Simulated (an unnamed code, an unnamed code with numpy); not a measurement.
# Band extrema and thermoelectric coefficients of InGa3As4 (ordered alloy, x = 0.75, cubic ordering, run in its primitive cell, cell built by hand)

Wanted: the gap, valleys, effective masses and constant-relaxation-time transport of InGa3As4 (ordered alloy, x = 0.75, cubic ordering, run in its primitive cell, cell built by hand).

Method: DFT r2SCAN, scalar-relativistic, plane waves, PAW; PAW set soft_1, in the unnamed code.

This is a report of a sequence of runs, with most program output left out.

The structure was built from a prototype and need not be the compound's stable phase.

## Step 1: Set-up

It takes space group P-43m (No. 215, cubic). The conventional cell has a = 5.754 Å, b = 5.754 Å, c = 5.754 Å, α = 90.00°, β = 90.00°, γ = 90.00°. Nearest to Ga lie 4 As at 2.49 Å. Nearest to In lie 4 As at 2.49 Å. As has 3 Ga at 2.49 Å and 1 In at 2.49 Å nearest. Farther neighbours are not listed.

## Step 2: A first look on a coarse mesh

A coarse mesh with broad smearing shows cheaply whether there is a gap and how far the cell is from rest. The later settings follow from it.

input.yaml

```yaml
crystal:
  lattice:
    - [5.75425, 0.0, 0.0]
    - [0.0, 5.75425, 0.0]
    - [0.0, 0.0, 5.75425]
  atoms:
    - { symbol: Ga, position: [0.0, 0.0, 0.5] }
    - { symbol: Ga, position: [0.0, 0.5, 0.0] }
    - { symbol: Ga, position: [0.5, 0.0, 0.0] }
    - { symbol: In, position: [0.5, 0.5, 0.5] }
    - { symbol: As, position: [0.25, 0.25, 0.75] }
    - { symbol: As, position: [0.25, 0.75, 0.25] }
    - { symbol: As, position: [0.75, 0.25, 0.25] }
    - { symbol: As, position: [0.75, 0.75, 0.75] }
kpoints:
  mp_grid: { grid: [4, 4, 4] }
hamiltonian:
  xc: r2scan
  pseudopotentials: { kind: paw, paw: { folder: soft_1 } }
scf:
  occupations: { method: gaussian, width: 0.1 }
output:
  forces: true
  stress: true
  eigenvalues: true
```

Run with:

```sh
> dft run input.yaml --threads 4 --pin off --max-ram 16384MiB --backend cpu --events-out ev --progress --plain --runs-dir out
```

Run time: 7.8 s. Hardware: 4 threads of Arm Neoverse V1, shared host; peak memory 0.94 GiB.

Numbers from this step:

```
free energy                         : -36444.1036 eV
pressure                            : 1.561 GPa
energy per atom                     : -4555.5130 eV
volume per atom                     : 23.82 Å³/atom
VBM k                               : 0, 0, 0
CBM k                               : 0, 0, 0
gap on the ground-state mesh        : 0.6925 eV
direct gap on the ground-state mesh : 0.6925 eV
```

Force by atom:

| atom | x (eV/Å) | y (eV/Å) | z (eV/Å) | size |
| --- | --- | --- | --- | --- |
| Ga1 | 0.00 | 0.00 | 0.00 | 0.00 |
| Ga2 | 0.00 | 0.00 | 0.00 | 0.00 |
| Ga3 | 0.00 | 0.00 | 0.00 | 0.00 |
| In4 | 0.00 | 0.00 | 0.00 | 0.00 |
| As5 | -0.86 | -0.86 | 0.86 | 1.49 |
| As6 | -0.86 | 0.86 | -0.86 | 1.49 |
| As7 | 0.86 | -0.86 | -0.86 | 1.49 |
| As8 | 0.86 | 0.86 | 0.86 | 1.49 |

The cell starts compressed (1.6 GPa), and the mesh shows a gap of 0.69 eV.

## Step 3: Rough relaxation

The start is far from rest, so a rough relaxation on the coarse mesh comes first.

Edit input.yaml of step 2 so:

```diff
@@ -25 +25,6 @@
   eigenvalues: true
+relax:
+  adjacent_minimum: "off"
+  f_tol: 0.05
+  max_steps: 80
+  cell: { stress_tol: 0.5 }
```

Elapsed: 37 s, on 4 threads; peak memory 1 GiB; 2.4 min of CPU time.

Step by step:

| step | energy less that of the first step (eV) | largest force component (eV/Å) | pressure (GPa) | volume (Å³) |
| --- | --- | --- | --- | --- |
| 1 | 0.0000 | 0.8595 | 1.56 | 190.53 |
| 2 | -0.1921 | 0.4146 | -0.82 | 195.06 |
| 3 | -0.2801 | 0.0533 | -0.24 | 193.47 |
| 4 | -0.2818 | 0.0022 | -0.07 | 193.04 |
| 5* | -0.2823 | 0.0022 | -0.07 | 193.04 |

Relaxation steps marked * repeat the geometry before them on a plane-wave basis chosen anew for their cell, so energy and pressure can jump there.

Forces are held to the 24 operations that the run works with; a distortion that breaks them can't arise in this run.

| conventional cell, symmetrised | before | after | change |
| --- | --- | --- | --- |
| a (Å) | 5.754 | 5.779 | +0.4 % |
| b (Å) | 5.754 | 5.779 | +0.4 % |
| c (Å) | 5.754 | 5.779 | +0.4 % |
| volume (Å³/atom) | 23.82 | 24.13 | +1.3 % |

The atoms that moved most (Å, as changes of fractional coordinates times the final cell):

| atom | dx | dy | dz | length |
| --- | --- | --- | --- | --- |
| As6 | -0.055 | 0.055 | -0.055 | 0.095 |
| As7 | 0.055 | -0.055 | -0.055 | 0.095 |
| As5 | -0.055 | -0.055 | 0.055 | 0.095 |
| As8 | 0.055 | 0.055 | 0.055 | 0.095 |

This step gave:

```yaml
free_energy: -36444.3859 eV
pressure: -0.06740 GPa
energy_per_atom: -4555.5482 eV
volume_per_atom: 24.13 Å³/atom
gap_on_the_ground_state_mesh: 0.5620 eV
direct_gap_on_the_ground_state_mesh: 0.5620 eV
```

The relaxation ends with a largest force component of 0.0022 eV/Å and a pressure of -0.07 GPa.

## Step 4: Relaxing the structure

Band edges move by tens of meV for each per cent of volume, so cell and ions are relaxed before anything is read from the bands.

input.yaml

```yaml
crystal:
  lattice:
    - [5.7794009857, 0.0, 0.0]
    - [0.0, 5.7794009857, 0.0]
    - [0.0, 0.0, 5.7794009857]
  atoms:
    - { symbol: Ga, position: [0.0, 0.0, 0.5] }
    - { symbol: Ga, position: [0.0, 0.5, 0.0] }
    - { symbol: Ga, position: [0.5, 0.0, 0.0] }
    - { symbol: In, position: [0.5, 0.5, 0.5] }
    - { symbol: As, position: [0.2404828459, 0.2404828459, 0.7595171541] }
    - { symbol: As, position: [0.2404828459, 0.7595171541, 0.2404828459] }
    - { symbol: As, position: [0.7595171541, 0.2404828459, 0.2404828459] }
    - { symbol: As, position: [0.7595171541, 0.7595171541, 0.7595171541] }
kpoints:
  mp_grid: { grid: [6, 6, 6] }
hamiltonian:
  xc: r2scan
  pseudopotentials: { kind: paw, paw: { folder: soft_1 } }
scf:
  occupations: { method: gaussian, width: 0.02 }
output:
  forces: true
  stress: true
  eigenvalues: true
relax:
  adjacent_minimum: "off"
  f_tol: 0.005
  max_steps: 80
  cell: { stress_tol: 0.05 }
```

The job ended after 33 s (4 threads; peak memory 1.1 GiB).

Little changed from the start: no atom moved by 0.005 Å and no cell edge by 0.1 %.

Numbers from this step:

- free energy: -36444.4035 eV
- pressure: -0.03689 GPa
- energy per atom: -4555.5504 eV
- gap on the ground-state mesh: 0.5625 eV
- direct gap on the ground-state mesh: 0.5625 eV

## Step 5: Tight relaxation

The runs that follow take small differences, which need a base closer to rest than an ordinary relaxation gives.

Edit input.yaml of step 4 so:

```diff
@@ -20,3 +20,3 @@
 scf:
-  occupations: { method: gaussian, width: 0.02 }
+  occupations: { method: fixed }
 output:
@@ -27,4 +27,4 @@
   adjacent_minimum: "off"
-  f_tol: 0.005
-  max_steps: 80
-  cell: { stress_tol: 0.05 }
+  f_tol: 0.001
+  max_steps: 60
+  cell: { stress_tol: 0.01 }
```

Run time: 48 s. Hardware: 4 threads; peak memory 1.1 GiB.

Little changed from the start: no atom moved by 0.005 Å and no cell edge by 0.1 %.

This step gave:

| Item | Value |
| --- | --- |
| free energy | -36444.4036 eV |
| pressure | -4.86e-4 GPa |
| volume per atom | 24.12 Å³/atom |
| gap on the ground-state mesh | 0.5660 eV |
| direct gap on the ground-state mesh | 0.5660 eV |

## Step 6: Band mesh and path

Transport needs the bands over the whole zone. They are solved at fixed density on 8×8×8 points, with empty bands.

input.yaml

```yaml
crystal:
  lattice:
    - [5.7783389017, 0.0, 0.0]
    - [0.0, 5.7783389017, 0.0]
    - [0.0, 0.0, 5.7783389017]
  atoms:
    - { symbol: Ga, position: [0.0, 0.0, 0.5] }
    - { symbol: Ga, position: [0.0, 0.5, 0.0] }
    - { symbol: Ga, position: [0.5, 0.0, 0.0] }
    - { symbol: In, position: [0.5, 0.5, 0.5] }
    - { symbol: As, position: [0.2404516391, 0.2404516391, 0.7595483609] }
    - { symbol: As, position: [0.2404516391, 0.7595483609, 0.2404516391] }
    - { symbol: As, position: [0.7595483609, 0.2404516391, 0.2404516391] }
    - { symbol: As, position: [0.7595483609, 0.7595483609, 0.7595483609] }
kpoints:
  mp_grid: { grid: [6, 6, 6] }
  band_path:
    path:
      - [[0.0, 0.0, 0.0], [0.0, 0.5, 0.0], [0.5, 0.5, 0.0], [0.0, 0.0, 0.0], [0.5, 0.5, 0.5], [0.0, 0.5, 0.0]]
      - [[0.5, 0.5, 0.5], [0.5, 0.5, 0.0]]
    npoints: 8
hamiltonian:
  xc: r2scan
  pseudopotentials: { kind: paw, paw: { folder: soft_1 } }
scf:
  occupations: { method: gaussian, width: 0.01 }
  n_extra_bands: 14
output:
  eigenvalues: true
  boltztrap: { nscf_kmesh: [8, 8, 8] }
checkpoint:
  read: start.run
  write: ck
  compress: false
  write_wavefunctions: false
  write_every: 100000
```

Elapsed: 47 s, on 4 threads; peak memory 1.2 GiB.

The electronic bands at the labelled points (eV, zero at the Fermi level of the run; v1 is the highest filled band, c1 the lowest empty one):

| point | v4 | v3 | v2 | v1 | c1 | c2 | c3 | c4 |
| --- | --- | --- | --- | --- | --- | --- | --- | --- |
| Γ | -2.86 | -0.28 | -0.28 | -0.28 | 0.28 | 1.53 | 1.53 | 1.53 |
| halfway | -2.65 | -2.15 | -0.87 | -0.87 | 1.55 | 1.89 | 2.52 | 2.55 |
| X | -2.09 | -2.09 | -1.71 | -1.71 | 2.02 | 2.06 | 3.05 | 3.37 |
| halfway | -2.56 | -2.38 | -1.50 | -1.47 | 2.78 | 3.02 | 3.32 | 3.34 |
| M | -1.81 | -1.48 | -1.29 | -1.29 | 2.44 | 2.44 | 3.01 | 3.03 |
| halfway | -2.60 | -2.48 | -1.51 | -0.54 | 1.83 | 2.29 | 2.59 | 2.83 |
| Γ | -2.86 | -0.28 | -0.28 | -0.28 | 0.28 | 1.53 | 1.53 | 1.53 |
| halfway | -2.25 | -2.25 | -0.90 | -0.90 | 1.31 | 2.25 | 2.25 | 2.37 |
| R | -1.50 | -1.13 | -1.13 | -1.13 | 0.86 | 0.86 | 0.86 | 1.46 |
| halfway | -1.97 | -1.85 | -1.77 | -1.45 | 2.00 | 2.32 | 2.92 | 3.10 |
| X | -2.09 | -2.09 | -1.71 | -1.71 | 2.02 | 2.06 | 3.05 | 3.37 |
| jump to R | -1.50 | -1.13 | -1.13 | -1.13 | 0.86 | 0.86 | 0.86 | 1.46 |
| halfway | -1.75 | -1.48 | -1.25 | -1.25 | 1.85 | 1.85 | 2.04 | 2.50 |
| M | -1.81 | -1.48 | -1.29 | -1.29 | 2.44 | 2.44 | 3.01 | 3.03 |

On this path the gap is direct, 0.57 eV, with the valence top at Γ and the conduction bottom at Γ.

## Step 7: Curvature at the band edges

Central differences along 13 directions give the curvature at each extremum. Two step lengths are used, which the caption names.

input.yaml, the sections that differ from step 6:

```yaml
kpoints:
  mp_grid: { grid: [6, 6, 6] }
output:
  eigenvalues: true
  eigenstates:
    kpoints:
      - [0.0, 0.0, 0.0]
      - [0.00735721, 0.0, 0.0]
      - [0.0, 0.00735721, 0.0]
      - [0.0, 0.0, 0.00735721]
      - [0.005202333, 0.005202333, 0.0]
      - [0.005202333, -0.005202333, 0.0]
      - [0.005202333, 0.0, 0.005202333]
      - [0.005202333, 0.0, -0.005202333]
      [... 151 more points cut here ...]
# crystal, hamiltonian, scf, checkpoint: as in step 6
```

Wall time 2 min (4 threads); peak memory 1.9 GiB; 8.1 min of CPU time.

Numbers from this step:

```yaml
gap: 0.566 eV
least_direct_gap_at_the_extrema: 0.566 eV
```

Principal masses from central differences at 0.008 and 0.03 1/Å; none where several bands meet, where no mass tensor could be fitted or where the gap at the point is too small for a parabola. Band extrema:

| band | point | k1 | k2 | k3 | valleys in the zone | degeneracy | E - E_VBM (eV) | direct gap there (eV) | m1 (m_e) | m2 (m_e) | m3 (m_e) | DOS mass of one valley (m_e) | conductivity mass (m_e) | non-parabolicity (1/eV) |
| --- | --- | --- | --- | --- | --- | --- | --- | --- | --- | --- | --- | --- | --- | --- |
| conduction | Γ | 0 | 0 | 0 | 1 | 1 | 0.566 | 0.566 | 0.0368 | 0.0368 | 0.0368 | 0.0368 | 0.0368 | 1.8 |
| conduction | R | -0.5 | -0.5 | -0.5 | 1 | 3 | 1.143 | 1.988 | - | - | - | - | - | - |
| valence | Γ | 0 | 0 | 0 | 1 | 3 | 0 | 0.566 | - | - | - | - | - | - |

Cartesian directions of the cell. Directional masses, by row:

| band | point | branch from the edge | offset from the edge (eV) | m along 100 (m_e) | m along 010 (m_e) | m along 001 (m_e) | m along 110 (m_e) | m along 101 (m_e) | m along 011 (m_e) | m along 111 (m_e) |
| --- | --- | --- | --- | --- | --- | --- | --- | --- | --- | --- |
| conduction | Γ | 1 | 0 | 0.0368 | 0.0368 | 0.0368 | 0.0368 | 0.0368 | 0.0368 | 0.0368 |
| conduction | R | 1 | 0 | 0.164 | 0.164 | 0.164 | 0.293 | 0.293 | 0.293 | 0.426 |
| conduction | R | 2 | 0 | 0.164 | 0.164 | 0.164 | 0.164 | 0.164 | 0.164 | 0.122 |
| conduction | R | 3 | 0 | 0.152 | 0.152 | 0.152 | 0.108 | 0.108 | 0.108 | 0.122 |
| valence | Γ | 1 | 0 | 0.396 | 0.396 | 0.396 | 2.68 | 2.68 | 2.68 | 0.919 |
| valence | Γ | 2 | 0 | 0.396 | 0.396 | 0.396 | 0.396 | 0.396 | 0.396 | 0.919 |
| valence | Γ | 3 | 0 | 0.0358 | 0.0358 | 0.0358 | 0.0333 | 0.0333 | 0.0333 | 0.0325 |

The band alignment (eV, zero at the valence-band maximum):

|  | energy (eV) |
| --- | --- |
| conduction Γ | 0.57 |
| conduction R | 1.14 |
| conduction R | 1.14 |
| conduction R | 1.14 |
| valence Γ | 0.00 |
| valence Γ | 0.00 |
| valence Γ | 0.00 |

The refined gap is 0.566 eV, within a few meV of the value on the ground-state mesh. The valence top is threefold here, which spin–orbit coupling would split.

## Step 8: Transport from the interpolated bands

The bands are interpolated by star functions and summed on a fine mesh. With rigid bands and one relaxation time τ, the Seebeck coefficient is free of τ and the conductivities scale with it.

This step: DFT r2SCAN, scalar-relativistic, plane waves, PAW; PAW set soft_1 (unnamed code with numpy post-processing).

Numbers from this step:

| Item | Value |
| --- | --- |
| hole density-of-states mass at 300 K | 1.03 m_e, all valleys |
| electron density-of-states mass at 300 K | 0.0599 m_e, all valleys; rough where light |
| gap used | 0.566 eV |

(Part 1 of 2 ends here.)

[Launcher and loader lines and one remark on files are left out of these logs.]

[Logs are printed without paths, hosts, clocks, repeated set-up lines and the standing remarks that a program may print on its own settings, such as how far it seeks lower states.]

[Hosts, paths, dates, database ids (printed as entryN), source tags and the programs' standing remarks are cut or masked in the printed files.]
